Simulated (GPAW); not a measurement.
# Work function of 1T-NiSe2 monolayer at several levels, part 2 of 2

How far do functional and basis move the work function of 1T-NiSe2 monolayer?

GPAW 26.7.0; GPAW, PAW setups; layer in a repeated cell with vacuum, relaxation of atoms and in-plane cell (the session's first sound run).

So far, upper work function (eV): step 3 (the slab's potential, PBE, GPAW) 4.98; step 4 (self-consistent run: xc = "LDA") 5.24; step 5 (self-consistent run: xc = "RPBE") 4.88; step 6 (OptPBE vdW: xc = "optPBE-vdW", GPAW, PAW setups, GPAW) 5.23; step 7 (self-consistent run: xc = "vdW-DF2", GPAW, PAW setups, GPAW) 5.39.

**8. Self-consistent run: xc = "revPBE"**

Level of this step: GPAW, PAW setups; slab in vacuum (GPAW).

The same geometry under revPBE, to see how far the functional moves the levels against the vacuum.

run.py

```python
import json
import numpy as np
from ase import Atoms
from gpaw import GPAW, PW

slab = Atoms(
    ['Se', 'Ni', 'Se'],
    positions=[
        [1.76973, 1.02176, 9.00000],
        [-0.00000, -0.00000, 10.24768],
        [0.00000, 2.04351, 11.49535]],
    cell=[[3.53947, 0.0, 0.0], [-1.76973, 3.06527, 0.0], [0.0, 0.0, 20.4954]],
    pbc=[True, True, False])

slab.calc = GPAW(mode=PW(400), xc='revPBE', kpts={'size': (9, 9, 1), 'gamma': True},
                 occupations={'name': 'fermi-dirac', 'width': 0.05}, nbands='160%',
                 convergence={'density': 1e-05}, maxiter=200,
                 poissonsolver={'dipolelayer': 'xy'},
                 symmetry={'tolerance': 1e-3}, txt='slab.txt')
result = {}
energy = slab.get_potential_energy()
fermi = slab.calc.get_fermi_level()
v = slab.calc.get_electrostatic_potential().mean((0, 1)) - fermi
n = slab.calc.get_pseudo_density().mean((0, 1))
L = slab.cell[2, 2]
z = np.arange(len(v)) * L / len(v)
low, high = slab.positions[:, 2].min(), slab.positions[:, 2].max()
below, above = np.interp([low - 6.8, high + 6.8], z, v)
slopes = [np.interp(x, z, np.gradient(v, z)) for x in (low - 6.8, high + 6.8)]
eps = np.array([[slab.calc.get_eigenvalues(k, s) for k in range(len(slab.calc.get_ibz_k_points()))]
                for s in range(slab.calc.get_number_of_spins())]) - fermi
top, bottom = eps[eps < 0].max(), eps[eps > 0].min()
dipole = slab.get_dipole_moment()[2]
print(f'energy {energy:.4f} eV, Fermi level {fermi:.4f} eV, dipole {dipole:.5f} e A')
print(f'potential 6.8 A off the faces, from the Fermi level: lower {below:.4f} eV, upper {above:.4f} eV')
print(f'slope of the potential there: lower {slopes[0]:.5f}, upper {slopes[1]:.5f} eV/A')
print(f'nearest levels on the mesh: {top:.4f} and {bottom:.4f} eV')
print('magnetic moment', round(slab.get_magnetic_moment(), 3))
result.update(energy=energy, fermi=fermi, dipole=dipole, below=below, above=above, slopes=slopes, edges=[top, bottom],
              z=z.tolist(), v=v.tolist(), n=n.tolist(), positions=slab.positions.tolist(),
              forces=slab.get_forces(apply_constraint=False).tolist(), moments=slab.get_magnetic_moments().tolist())
json.dump(result, open('result.json', 'w'))
```

Command:

```console
$ OMP_NUM_THREADS=1 OPENBLAS_NUM_THREADS=1 python run.py
```

Log:

```text
energy -13.9906 eV, Fermi level -1.8497 eV, dipole -0.00024 e A
potential 6.8 A off the faces, from the Fermi level: lower 4.8643 eV, upper 4.8718 eV
slope of the potential there: lower -0.00003, upper 0.00003 eV/A
nearest levels on the mesh: -0.0808 and 0.1520 eV
magnetic moment 0.0
```

Elapsed: 27 s, on 1 thread of Arm Neoverse V2, shared host; peak memory 0.2 GiB.

Numbers from this step:

```
levels nearest the Fermi level on the mesh : -0.08078, 0.1520 eV from the Fermi level
upper work function                        : 4.872 eV
lower work function                        : 4.864 eV
```

The electrostatic potential energy of an electron (without an applied field's), less the Fermi level, planar mean by z:

z (Å), electrostatic potential energy of an electron (without an applied field's), less the Fermi level, planar mean (eV) and a bar from the least value:
```
        0        4.9 ##############################
        1        4.9 ##############################
        2        4.9 ##############################
        3        4.9 ##############################
        4        4.9 ##############################
        5        4.9 ##############################
        6        4.9 ##############################
        7        4.7 ##############################
        8        2.4 ###########################
        9      -17.7 
       10       -8.0 #############
       11       -8.3 ############
       12       -5.1 #################
       13        4.3 #############################
       14        4.8 ##############################
       15        4.9 ##############################
       16        4.9 ##############################
       17        4.9 ##############################
       18        4.9 ##############################
       19        4.9 ##############################
       20        4.9 ##############################
```

The upper face's work function is 4.872 eV, against 4.977 eV in the first plane-wave PBE run at this geometry.

**9. Real-space grid: mode = "fd"**

A real-space grid is a second complete basis, so it checks the plane-wave result.

run.py, as its differences from that of step 8:

```diff
@@ -3,3 +3,3 @@
 from ase import Atoms
-from gpaw import GPAW, PW
+from gpaw import GPAW
 
@@ -14,3 +14,3 @@
 
-slab.calc = GPAW(mode=PW(400), xc='revPBE', kpts={'size': (9, 9, 1), 'gamma': True},
+slab.calc = GPAW(mode='fd', h=0.18, xc='PBE', kpts={'size': (9, 9, 1), 'gamma': True},
                  occupations={'name': 'fermi-dirac', 'width': 0.05}, nbands='160%',
```

Log:

```text
energy -14.9691 eV, Fermi level -4.9736 eV, dipole -0.00040 e A
potential 6.8 A off the faces, from the Fermi level: lower 4.9699 eV, upper 4.9774 eV
slope of the potential there: lower -0.00000, upper 0.00000 eV/A
nearest levels on the mesh: -0.0668 and 0.1396 eV
magnetic moment 0.0
```

It took 55 s on 1 thread; peak memory 0.38 GiB.

This step gave:

| Quantity | Value |
| --- | --- |
| dipole along the normal | -4.00e-4 e·Å |
| levels nearest the Fermi level on the mesh | -0.06680, 0.1396 eV from the Fermi level |
| upper work function | 4.977 eV |
| lower work function | 4.970 eV |

The upper face's work function is 4.977 eV, against 4.977 eV in the first plane-wave PBE run at this geometry.

**10. Atomic orbitals: mode = "lcao"**

Atom-centred orbitals end a few angstrom from the surface, which tests how much the density's tail matters.

run.py, as its differences from that of step 9:

```diff
@@ -14,4 +14,4 @@
 
-slab.calc = GPAW(mode='fd', h=0.18, xc='PBE', kpts={'size': (9, 9, 1), 'gamma': True},
-                 occupations={'name': 'fermi-dirac', 'width': 0.05}, nbands='160%',
+slab.calc = GPAW(mode='lcao', basis='dzp', h=0.18, xc='PBE', kpts={'size': (9, 9, 1), 'gamma': True},
+                 occupations={'name': 'fermi-dirac', 'width': 0.05}, nbands='120%',
                  convergence={'density': 1e-05}, maxiter=200,
```

Log:

```text
energy -13.8291 eV, Fermi level -4.8825 eV, dipole -0.00040 e A
potential 6.8 A off the faces, from the Fermi level: lower 4.8787 eV, upper 4.8863 eV
slope of the potential there: lower 0.00000, upper 0.00000 eV/A
nearest levels on the mesh: -0.0958 and 0.1634 eV
magnetic moment 0.0
```

Elapsed: 25 s, on 1 thread; peak memory 0.23 GiB.

Numbers from this step:

```
levels nearest the Fermi level on the mesh : -0.09577, 0.1634 eV from the Fermi level
upper work function                        : 4.886 eV
lower work function                        : 4.879 eV
```

Electrostatic potential energy of an electron (without an applied field's), less the Fermi level, planar mean against z:

| z (Å) | electrostatic potential energy of an electron (without an applied field's), less the Fermi level, planar mean (eV) |
| --- | --- |
| 0.0 | 4.88 |
| 0.5 | 4.88 |
| 1.0 | 4.88 |
| 1.5 | 4.88 |
| 2.0 | 4.88 |
| 2.5 | 4.88 |
| 3.0 | 4.88 |
| 3.5 | 4.88 |
| 4.0 | 4.88 |
| 4.5 | 4.88 |
| 5.0 | 4.88 |
| 5.5 | 4.88 |
| 6.0 | 4.88 |
| 6.5 | 4.87 |
| 7.0 | 4.79 |
| 7.5 | 4.39 |
| 8.0 | 2.46 |
| 8.5 | -5.17 |
| 9.0 | -17.8 |
| 9.5 | -8.33 |
| 10.0 | -8.10 |
| 10.5 | -8.06 |
| 11.0 | -8.41 |
| 11.5 | -17.8 |
| 12.0 | -5.05 |
| 12.5 | 2.50 |
| 13.0 | 4.40 |
| 13.5 | 4.80 |
| 14.0 | 4.88 |
| 14.5 | 4.89 |
| 15.0 | 4.89 |
| 15.5 | 4.89 |
| 16.0 | 4.89 |
| 16.5 | 4.89 |
| 17.0 | 4.89 |
| 17.5 | 4.89 |
| 18.0 | 4.89 |
| 18.5 | 4.89 |
| 19.0 | 4.89 |
| 19.5 | 4.89 |
| 20.0 | 4.89 |

The upper face's work function is 4.886 eV, against 4.977 eV in the first plane-wave PBE run at this geometry.

**11. All levels side by side**

Times are for 1 thread of Arm Neoverse V2, shared host. Results by setting:

| no. | run | upper work function (eV) | lower work function (eV) | time | memory (GiB) |
| --- | --- | --- | --- | --- | --- |
| 1 | pw | 4.977 | 4.970 | 25 s | 0.2 |
| 2 | LDA | 5.244 | 5.236 | 25 s | 0.19 |
| 3 | RPBE | 4.876 | 4.868 | 26 s | 0.2 |
| 4 | optPBE vdW | 5.226 | 5.219 | 34 s | 0.35 |
| 5 | vdW DF2 | 5.393 | 5.386 | 30 s | 0.35 |
| 6 | revPBE | 4.872 | 4.864 | 27 s | 0.2 |
| 7 | fd | 4.977 | 4.970 | 55 s | 0.38 |
| 8 | lcao | 4.886 | 4.879 | 25 s | 0.23 |

**12. Side by side**

Results and costs are gathered.

This step: comparison of work functions, dipole and cost (GPAW 26.7.0).

Ladder, by row:

| step | code | work function, upper (eV) | work function, lower (eV) | dipole (e Å) | wall time (s) | peak memory (GiB) | threads |
| --- | --- | --- | --- | --- | --- | --- | --- |
| pw | GPAW | 4.977 | 4.97 | -2.44e-4 | 25.28 | 0.2 | 1 |
| LDA | GPAW | 5.244 | 5.236 | -2.42e-4 | 24.65 | 0.19 | 1 |
| RPBE | GPAW | 4.876 | 4.868 | -2.44e-4 | 26.5 | 0.2 | 1 |
| optPBE-vdW | GPAW | 5.226 | 5.219 | -2.43e-4 | 34.03 | 0.35 | 1 |
| vdW-DF2 | GPAW | 5.393 | 5.386 | -2.44e-4 | 30.38 | 0.35 | 1 |
| revPBE | GPAW | 4.872 | 4.864 | -2.44e-4 | 27.06 | 0.2 | 1 |
| fd | GPAW | 4.977 | 4.97 | -4.00e-4 | 54.52 | 0.38 | 1 |
| lcao | GPAW | 4.886 | 4.879 | -4.00e-4 | 24.71 | 0.23 | 1 |

**13. A changed run**

One more run, with changed settings.

This step: GPAW, PAW setups; slab in vacuum (GPAW 26.7.0).

run.py, as its differences from that of step 10:

```diff
@@ -3,3 +3,3 @@
 from ase import Atoms
-from gpaw import GPAW
+from gpaw import GPAW, PW
 
@@ -12,7 +12,7 @@
     cell=[[3.53947, 0.0, 0.0], [-1.76973, 3.06527, 0.0], [0.0, 0.0, 20.4954]],
-    pbc=[True, True, False])
+    pbc=[True, True, True])
 
-slab.calc = GPAW(mode='lcao', basis='dzp', h=0.18, xc='PBE', kpts={'size': (9, 9, 1), 'gamma': True},
-                 occupations={'name': 'fermi-dirac', 'width': 0.05}, nbands='120%',
-                 convergence={'density': 1e-05}, maxiter=200,
+slab.calc = GPAW(mode=PW(400), xc='PBE', kpts={'size': (9, 9, 1), 'gamma': True},
+                 occupations={'name': 'fermi-dirac', 'width': 0.05}, nbands='160%',
+                 convergence={'density': 1e-05}, maxiter=75,
                  poissonsolver={'dipolelayer': 'xy'},
```

Log:

```text
AssertionError
```

The job ended after 0.69 s (1 thread; peak memory 0.13 GiB).

The input was rejected at the start.

The fault put into the input: a dipole layer in a cell that repeats along the normal (pbc_z = true).

**14. Results**

```json
{"work function, upper and lower face": "4.977 and 4.970 eV", "dipole along the normal": "-2.4e-4 e Å, near the numerical noise"}
```

With plane waves and PBE the work function is 4.98 eV on the upper face and 4.97 eV on the lower. Over the sound runs of the table the upper face's work function spans 4.872 (revPBE) to 5.393 eV (vdW-DF2). The small printed dipole stands for a step of 4.1 meV from the lower to the upper face, and the probes find 7.5 meV; values this small are near the numerical noise of both. The runs had no spin polarisation, so a magnetic state, which thin layers of d-metal atoms can have, wasn't tested. The layer's cell and atoms come from the relaxation; spin-orbit coupling and temperature are left out.

[Logs are printed without paths, hosts, clocks, repeated set-up lines and the standing remarks that a program may print on its own settings, such as how far it seeks lower states.]

[Hosts, paths, dates, database ids (printed as entryN), source tags and the programs' standing remarks are cut or masked in the printed files.]
